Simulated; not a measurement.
## Be2Sn (model cell, started as antifluorite): phonon inputs changed

Which inputs matter for the phonons of Be2Sn (model cell, started as antifluorite), and which break the run?

Main program and level: unnamed code; DFT PBEsol, scalar-relativistic, plane waves, PAW.

The structure was built from a prototype and need not be the compound's stable phase.

**1. Set-up**

It takes space group Fm-3m (No. 225, cubic). The conventional cell has a = 5.761 Å, b = 5.761 Å, c = 5.761 Å, α = 90.00°, β = 90.00°, γ = 90.00°. Sn has 8 Be at 2.49 Å nearest. Nearest to Be lie 4 Sn at 2.49 Å. Farther neighbours are not listed.

**2. Modes at Γ**

The cell comes from relaxations at this level that are not shown. The zone centre comes first: it holds the modes that light can see, as far as symmetry allows. No field response is asked, since the mesh shows no gap.

The input, input.yaml:

```yaml
crystal:
  lattice:
    - [0.0, 2.8806534513, 2.8806534513]
    - [2.8806534513, 0.0, 2.8806534513]
    - [2.8806534513, 2.8806534513, 0.0]
  atoms:
    - { symbol: Sn, position: [0.0, 0.0, 0.0] }
    - { symbol: Be, position: [0.25, 0.25, 0.25] }
    - { symbol: Be, position: [0.75, 0.75, 0.75] }
kpoints:
  mp_grid: { grid: [12, 12, 12] }
hamiltonian:
  xc: pbesol
scf:
  occupations: { method: methfessel_paxton, width: 0.15 }
output:
  eigenvalues: true
phonons:
  method: dfpt
```

Launch:

```bash
> dft run input.yaml --threads 4 --pin off --max-ram 7168MiB --backend cpu --events-out ev --progress --plain --runs-dir out
```

Numbers of over 12 decimals in the logs are rounded to 6 here.

The log of the run:

```text
zone centre: on kpoints.mp_grid the ground state, and the responses unless they are solved on pairs of k-points, stand on 163 of the mesh's 1728 k-points, reduced under 8 symmetry operations, with k and −k counted as one. Each operation leaves every solved displacement unchanged or reverses it
Engine: dft, aarch64-unknown-linux-gnu
Pseudopotentials: kind: paw
Pseudopotential: Sn, paw, valence charge 14, recommended cutoff 420 eV (normal), Sn.paw
Pseudopotential: Be, paw, valence charge 2, recommended cutoff 420 eV (normal), Be.paw
Functional definition: PBEsol
  exchange = pbesol_x
  correlation = pbesol_c
Crystal: 3 atoms, lattice volume = 47.808 Å³
Basis set: ecut = 420 eV, 941 PW (Γ), exchange–correlation on 60×60×60 points (8 copies of the dense FFT grid, shifted against one another)
Bands: 13, of which v1, the nominal top of the filled ones, is band 9 counted from 1 (8 counted from 0)
Symmetry: 48 space group operations
k-points: 163 of 1728 (irreducible under 8 space group operations, time reversal used)
Non-local potential: Sn, projectors of the file, l = 0: 2, l = 1: 2, l = 2: 2, l = 3: 2
Non-local potential: Be, projectors of the file, l = 0: 2, l = 1: 2, l = 2: 1
PAW form: soft (Blöchl's): semilocal exchange-correlation on the pseudo side does not see the compensation charge
PAW frozen core: Sn, regenerated for the run's functional, and the local potential with it (the file was generated under x = pbe(κ = 0.804, μ = 0.219515), c = pbe(β = 0.066725))
PAW frozen core: Be, regenerated for the run's functional, and the local potential with it (the file was generated under x = pbe(κ = 0.804, μ = 0.219515), c = pbe(β = 0.066725))
PAW one-centre angular grid: Sn, 590 points (default); XC on 64 Gauss nodes
PAW one-centre angular grid: Be, 110 points (default); XC on 64 Gauss nodes
Initial density: superposition of atomic densities (neutral atoms: chi_scale 0, normalization atom), corrected by the library's trained network
Initial wavefunctions: pseudopotential atomic-orbital guess
Functional: x = pbesol(κ = 0.804, μ = 0.123457), c = pbesol(β = 0.046)
SCF iter   1: F=—  HF=-6128.936229 eV  |F-HF|=—  |Δ(HF+E_count)|=         —  Δρ=3.66e-3  dr2=7.79e-3  ethr=1.77e-3  ⟨swp⟩=5.1  Hψ=12169  notcnv=0
preconditioner: auto → none  [insulator: Δε(μ)=0.108 eV  Ē_g=17.394 eV  σ=0.150 eV  W_gap=0.57  n_scr=14 (ndim 8)  ℏωp=22.8 eV  f_vac=0.005  D(μ)=0.38/eV (n_scr^D=0)  ε∞_Penn≈2.7]
SCF iter   2: F=—  HF=-6128.934368 eV  |F-HF|=—  |Δ(HF+E_count)|=   1.86e-3  S|Δr|=    0.00e0  Δρ=1.97e-3  dr2=1.82e-3  ethr=4.33e-5  ⟨swp⟩=1.0  Hψ=3431  notcnv=0
SCF iter   3: F=—  HF=-6128.934523 eV  |F-HF|=—  |Δ(HF+E_count)|=   1.56e-4  S|Δr|=    0.00e0  Δρ=1.07e-3  dr2=6.17e-4  ethr=1.01e-5  ⟨swp⟩=2.0  Hψ=3583  notcnv=0
SCF iter   4: F=—  HF=-6128.934192 eV  |F-HF|=—  |Δ(HF+E_count)|=   3.32e-4  S|Δr|=    0.00e0  Δρ=2.78e-4  dr2=3.29e-5  ethr=3.43e-6  ⟨swp⟩=2.1  Hψ=3501  notcnv=0
SCF iter   5: F=—  HF=-6128.934180 eV  |F-HF|=—  |Δ(HF+E_count)|=   1.22e-5  S|Δr|=    0.00e0  Δρ=1.50e-4  dr2=8.34e-6  ethr=1.83e-7  ⟨swp⟩=2.0  Hψ=3581  notcnv=0
SCF iter   6: F=—  HF=-6128.934177 eV  |F-HF|=—  |Δ(HF+E_count)|=   3.09e-6  S|Δr|=    0.00e0  Δρ=7.18e-5  dr2=2.03e-6  ethr=4.64e-8  ⟨swp⟩=2.0  Hψ=3556  notcnv=0
SCF iter   7: F=—  HF=-6128.934175 eV  |F-HF|=—  |Δ(HF+E_count)|=   1.80e-6  S|Δr|=    0.00e0  Δρ=1.85e-5  dr2=1.32e-7  ethr=1.13e-8  ⟨swp⟩=2.6  Hψ=3423  notcnv=0
SCF iter   8: F=—  HF=-6128.934175 eV  |F-HF|=—  |Δ(HF+E_count)|=   6.65e-8  S|Δr|=    0.00e0  Δρ=2.12e-6  dr2=1.59e-9  ethr=7.34e-10  ⟨swp⟩=2.0  Hψ=3409  notcnv=0
SCF iter   9: F=-6128.934175 eV  HF=-6128.934175 eV  |F-HF|=1.82e-12  |Δ(HF+E_count)|=  6.90e-10  S|Δr|=    0.00e0  Δρ=9.50e-8  dr2=3.02e-12  ethr=1.00e-12  ⟨swp⟩=5.2  Hψ=11166  notcnv=0
SCF 1 converged in 9 iterations: F = -6128.934175 eV  dr2 = 3.02e-12
  greatest PAW one-centre occupation: 0.990 electrons in one spin orbital (limit 2), on the Sn atom at site 0 (counted from 0), in its partial waves of l = 2
DFPT response loops at Γ: preconditioner auto → Kerker (q_TF=auto, 2.318 Å⁻¹) (partly filled bands, converged f_vac=0.000); β = 1.00, the filter's whole step (`scf.mixing.beta` (0.50) is not read by the response loops under this deck's `scf.mixing.preconditioner`; to damp them name `kerker` or `kerker_dos`, under which they read `scf.mixing.beta`, and type it under 1.00, their step now; both keys bind the ground state too); Broyden in place of MSR1
SCF converged after 9 iterations
Stability not checked: this state was not tested for a lower state beside it, because cold or Methfessel-Paxton smearing, or corrected tetrahedra, fill the levels in a way that the test cannot read (fill_not_monotonic; see scf.lower_state_search)
Free energy (F): -6128.934175 eV
Harris-Foulkes:  -6128.934175 eV  (|F-HF|=1.82e-12)
Internal energy: -6128.934991 eV  (E = F + TS)
E sigma→0 (E₀):  -6128.934379 eV
Entropy (-TS):   0.000816 eV (0.272 meV/atom)
Fermi energy:    8.944193 eV
--- Per-component energies (eV) ---
  E_band       = -94.757585
  E_kinetic    = 226.317464
  E_local      = -1085.996438  (includes V_loc(G=0)·N_el)
  E_nonlocal   = -21.225888
  E_hartree    = 642.406538
  E_xc         = -416.473472
  E_vxc        = -136.388821  (∫ρ·V_xc dr)
  E_paw        = -4182.283860  (= ΣΔE_a)
  E_vpaw       = -362.276982  (= ΣTr[D̂ρ^β])
  E_aug_tail   = -0.000001  (compensation charges beyond the density's cutoff)
  E_ewald      = -1291.983236
  E_core_change = 0.303902  (= ΣΔE_core)
  E_smearing   = 0.000816  (= −TS)
  E_closure    = 0.000000  (closes the sum)
  Σ components = -6128.934175   (vs F -6128.934175, Δ=0.00e0)
--- Band table (eV; the first three rows and the last of 163) ---
  k-point 0: bands = [... 5 lower, -2.4664, 9.7333, 9.7333, 9.7333, 9.9531, 9.9531, 9.9531, 12.8135]
  k-point 1: bands = [... 5 lower, -2.3848, 8.3066, 9.1941, 9.1941, 10.4936, 10.4936, 10.7940, 13.0176]
  k-point 2: bands = [... 5 lower, -2.1417, 6.6586, 8.6465, 8.6465, 10.9226, 10.9226, 11.0185, 13.3423]
  k-point 162: bands = [... 5 lower, 0.6921, 3.6715, 3.6715, 4.5091, 11.7372, 11.7372, 13.1480, 13.6026]
--- Phonons (Γ-DFPT): 2 representative perturbations + reference, on 163 of 1728 k-points (Σ response iterations 6) ---
  k mesh reduced under 8 symmetry operations, with k and −k counted as one. Each operation leaves every solved displacement unchanged or reverses it
  ASR residual: 1.552e-4 → 0.000e0 eV/Å²; symmetrization residual: 1.296e-8 eV/Å²
  ASR residual per site (eV/Å²): 1.55e-4 4.49e-6 4.49e-6
  Γ frequencies (cm⁻¹): 0.00 0.00 0.00 297.42 297.42 297.42 357.66 357.66 357.66
  non-analytic LO–TO correction: not included (Born effective charges unavailable; polar crystals: no LO–TO splitting at Γ)
```

The job ended after 8 s (4 threads of Arm Neoverse V2, shared host; peak memory 0.64 GiB).

Numbers from this step:

```
volume per atom                                         : 15.94 Å³
gap on the k-mesh                                       : 0 eV
sum-rule residual before enforcement                    : 1.55e-4 eV/Å²
point group                                             : m-3m
highest optical mode at the zone centre (no LO-TO term) : 357.7 cm⁻¹
lowest optical zone-centre mode                         : 297.4 cm⁻¹
```

Patterns of degenerate modes are one choice out of their space. Modes at Γ, with each element's share of the kinetic energy:

| mode | frequency (cm⁻¹) | symmetry | Sn % | Be % |
| --- | --- | --- | --- | --- |
| 1 | 0.0 | acoustic | 87 | 13 |
| 2 | 0.0 | acoustic | 87 | 13 |
| 3 | 0.0 | acoustic | 87 | 13 |
| 4 | 297.4 | T2g | 0 | 100 |
| 5 | 297.4 | T2g | 0 | 100 |
| 6 | 297.4 | T2g | 0 | 100 |
| 7 | 357.7 | T1u | 13 | 87 |
| 8 | 357.7 | T1u | 13 | 87 |
| 9 | 357.7 | T1u | 13 | 87 |

Displacements in mode 4 (297.4 cm⁻¹), the largest set to 1:
```
Sn1  0.00  0.00  0.00
Be2 -0.12 -1.00 -0.27
Be3  0.12  1.00  0.27
```

Displacements in mode 7 (357.7 cm⁻¹), the largest set to 1:
```
Sn1  0.00 -0.01 -0.15
Be2  0.00  0.06  1.00
Be3  0.00  0.06  1.00
```

Before it was imposed, the acoustic sum rule was missed by 1.6e-4 eV/Å². Small misses are needed for a sound result but don't prove that mesh and cutoff are converged. The lowest optical mode is real, 297 cm⁻¹.

**3. The dispersion**

Stability and thermal properties need the whole zone. Linear response on a 4×4×4 q mesh gives force constants as far as a supercell of that size would.

input.yaml, as its differences from that of step 2:

```diff
@@ -19 +19,8 @@
   method: dfpt
+  qmesh: [4, 4, 4]
+  temperatures: { t_max: 1000, t_step: 50 }
+  qpath:
+    path:
+      - [[0.0, 0.0, 0.0], [0.5, 0.0, 0.5], [0.625, 0.25, 0.625]]
+      - [[0.375, 0.375, 0.75], [0.0, 0.0, 0.0], [0.5, 0.5, 0.5], [0.5, 0.25, 0.75], [0.5, 0.0, 0.5]]
+    npoints: 10
```

The log of the run:

```text
Warning: phonons: the dynamical matrix that this run interpolates holds no multipole term above the dipole-dipole one, and a site of this crystal is no centre of inversion, so its interpolated transverse optical and acoustic branches and sound speeds can stay off near Gamma, and the density of states and the thermodynamics with them. What a run solves at a wave vector of phonons.qpoints, Gamma apart, where the deck admits one, is free of this, and under fd what a larger phonons.supercell samples
[...]
Crystal: 3 atoms, lattice volume = 47.808 Å³
Basis set: ecut = 420 eV, 941 PW (Γ), exchange–correlation on 60×60×60 points (8 copies of the dense FFT grid, shifted against one another)
Bands: 13, of which v1, the nominal top of the filled ones, is band 9 counted from 1 (8 counted from 0)
Symmetry: 48 space group operations
k-points: 72 of 1728
[...]
SCF iter   1: F=—  HF=-6128.936233 eV  |F-HF|=—  |Δ(HF+E_count)|=         —  Δρ=3.67e-3  dr2=7.79e-3  ethr=1.77e-3  ⟨swp⟩=5.1  Hψ=5359  notcnv=0
[...]
SCF iter   9: F=-6128.934175 eV  HF=-6128.934175 eV  |F-HF|=6.37e-12  |Δ(HF+E_count)|=  7.61e-10  S|Δr|=    0.00e0  Δρ=9.66e-8  dr2=2.99e-12  ethr=1.00e-12  ⟨swp⟩=5.1  Hψ=4924  notcnv=0
SCF 1 converged in 9 iterations: F = -6128.934175 eV  dr2 = 2.99e-12
[...]
iter 1 solved again at ethr=1.49e-6 eV; its pass at ethr=3.10e-3 eV (dr2=2.68e-4 eV) is discarded
SCF iter   1: F=—  HF=-6128.934175 eV  |F-HF|=—  |Δ(HF+E_count)|=         —  Δρ=1.24e-6  dr2=5.63e-10  ethr=1.49e-6  ⟨swp⟩=2.0  Hψ=7568  notcnv=0
eigensolver tolerance schedule: the retry pair's looser diagonalisation over-reported the residual by 476748.51 of it (diagonalisation noise at an unbounded share of the residual, at the tolerance the schedule requests for it); recorded, not acted on — ethr = c·dr2/N_el stays at c = 1.0e-1
[...]
SCF iter   2: F=—  HF=-6128.934175 eV  |F-HF|=—  |Δ(HF+E_count)|=   6.90e-7  S|Δr|=    0.00e0  Δρ=6.66e-7  dr2=2.02e-10  ethr=3.13e-12  ⟨swp⟩=4.0  Hψ=2463  notcnv=0
[...]
SCF iter   5: F=-6128.934175 eV  HF=-6128.934175 eV  |F-HF|=0.00e0  |Δ(HF+E_count)|=  8.19e-12  S|Δr|=    0.00e0  Δρ=6.62e-8  dr2=2.10e-12  ethr=1.00e-12  ⟨swp⟩=1.8  Hψ=2263  notcnv=0
SCF 2 converged in 5 iterations: F = -6128.934175 eV  dr2 = 2.10e-12
phonons: the bands overlap, so this run is a metal and interpolates without the dipole-dipole term. If the crystal is really an insulator or semiconductor, its LO-TO splitting is missing
NSCF: frozen V_eff on 72 k-points
[...]
DFPT response loops at q = (0, 0, 0) (fractional): preconditioner auto → Kerker (q_TF=auto, 2.318 Å⁻¹) (partly filled bands, converged f_vac=0.000); β = 1.00, the filter's whole step (`scf.mixing.beta` (0.50) is not read by the response loops under this deck's `scf.mixing.preconditioner`; to damp them name `kerker` or `kerker_dos`, under which they read `scf.mixing.beta`, and type it under 1.00, their step now; both keys bind the ground state too); Broyden in place of MSR1
[...]
SCF converged after 9 iterations
[...]
Free energy (F): -6128.934175 eV
[...]
Internal energy: -6128.934991 eV  (E = F + TS)
E sigma→0 (E₀):  -6128.934379 eV
Entropy (-TS):   0.000816 eV (0.272 meV/atom)
Fermi energy:    8.944193 eV
[...]
--- Band table (eV; the first three rows and the last of 72) ---
  k-point 0: bands = [... 5 lower, -2.4664, 9.7333, 9.7333, 9.7333, 9.9531, 9.9531, 9.9531, 12.8135]
  k-point 1: bands = [... 5 lower, -2.3848, 8.3066, 9.1941, 9.1941, 10.4936, 10.4936, 10.7940, 13.0176]
  k-point 2: bands = [... 5 lower, -2.1417, 6.6586, 8.6465, 8.6465, 10.9226, 10.9226, 11.0185, 13.3423]
  k-point 71: bands = [... 5 lower, 0.6921, 3.6715, 3.6715, 4.5091, 11.7372, 11.7372, 13.1480, 13.6026]
--- Phonons (Γ-DFPT): 2 representative perturbations + reference (Σ response iterations 6) ---
  ASR residual: 1.549e-4 → 0.000e0 eV/Å²; symmetrization residual: 1.544e-7 eV/Å²
  ASR residual per site (eV/Å²): 1.55e-4 4.16e-6 4.16e-6
  Γ frequencies (cm⁻¹): 0.00 0.00 0.00 297.42 297.42 297.42 357.66 357.66 357.66
--- Phonons (arbitrary-q DFPT): 8 irreducible q on the 4×4×4 mesh ---
  q = [0.0000, 0.0000, 0.0000] (star 1, of the zone-centre solve; hermiticity 4.20e-8, symmetrization 2.64e-12): -0.00 -0.00 0.00 297.42 297.42 297.42 357.66 357.66 357.66
  q = [0.0000, 0.0000, 0.2500] (star 8, 2 solved perturbations on 936 of 1728 k-point pairs; hermiticity 1.36e-7, symmetrization 4.75e-12): -32.30 -32.30 108.90 294.03 294.03 337.18 361.35 361.35 417.50
[...]
q = [0.0000, 0.2500, 0.2500] (star 6, 4 solved perturbations in 1608 linear systems a pass and spin channel, the states on 510 of 1728 k-point pairs; hermiticity 5.80e-8, symmetrization 3.59e-13): -48.52 -48.52 113.85 293.87 293.87 366.60 371.25 371.25 401.29
[...]
sum rule: each row above includes the acoustic sum rule's correction from the zone centre's row sums; it moved no ω² by more than (0.60 cm⁻¹)²
  mesh force constants: q→R imaginary residual 4.42e-18; ASR residual 1.549e-4 → 0.000e0 eV/Å²; symmetrization residual 3.553e-15 eV/Å²
  interpolated dispersion: 62 rows × 9 modes
  density of states and harmonic sums: on the 20×20×20 q-mesh, interpolated from the force constants of a 4×4×4 supercell (no non-analytic term)
  largest difference from the sums on the solved wave vectors: F 8.01e-2 eV, S 9.59e-5 and C_V 2.23e-5 eV/K
  zero-point energy: 0.143935 eV/cell   skipped modes (ω ≤ 0): 287, of them read as no rigid motion or as one in doubt: 284 (1.082e0 modes/cell left out, lowest -116.08 cm⁻¹)   left out of the sums: 1.20e-1 of the cell's modes: C_V's classical limit lies that fraction below 3 k_B per atom; for a crystal, a wire or a layer, F and S can be off by more, and a phonons.interpolated_qmesh denser along its periods is the remedy for the sampling
```

Elapsed: 3.9 min, on 4 threads; peak memory 2.6 GiB.

Numbers from this step:

```yaml
lowest_frequency_on_the_path: -116.1 cm⁻¹
highest_frequency_on_the_path_or_at_a_solved_wavevector: 457.8 cm⁻¹
lowest_mode_on_the_q_mesh_acoustic_modes_at_gamma_apart: -116.1 cm⁻¹
```

Frequencies (cm⁻¹) solved at each irreducible wavevector; negative means imaginary. Frequencies by wavevector, by row:

```
q in reciprocal lattice units  star  mode 1  mode 2  mode 3  mode 4  mode 5  mode 6  mode 7  mode 8  mode 9
                        0 0 0     1       0       0       0   297.4   297.4   297.4   357.7   357.7   357.7
                     0 0 0.25     8   -32.3   -32.3   108.9     294     294   337.2   361.4   361.4   417.5
                     0 0 -0.5     4   -68.5   -68.5   137.6   330.9   330.9   361.3   361.3     380   457.8
                  0 0.25 0.25     6   -48.5   -48.5   113.8   293.9   293.9   366.6   371.2   371.2   401.3
                  0 0.25 -0.5    24   -78.8    81.9   121.6   327.4   333.1   361.5   372.4   388.1   397.5
                 0 0.25 -0.25    12     -23    95.5   100.1   309.9   346.8   360.3   365.4   373.4   393.9
                  0 -0.5 -0.5     3  -116.1  -116.1   161.5   346.1   346.1   348.1   348.1   395.1   432.2
              0.25 -0.5 -0.25     6    58.5   104.7   104.7   314.9   353.5   353.5   374.3   381.2   389.6
```

Symmetry leaves 8 wavevectors to solve. The lowest mode among them, the acoustic zeros apart, lies at q = (0, -0.5, -0.5) and is imaginary, 116.1i cm⁻¹, so the energy falls along it.

[end of part 1 of 2]

[Logs are printed without paths, hosts, clocks, repeated set-up lines and the standing remarks that a program may print on its own settings, such as how far it seeks lower states.]

[Hosts, paths, dates, database ids (printed as entryN), source tags and the programs' standing remarks are cut or masked in the printed files.]
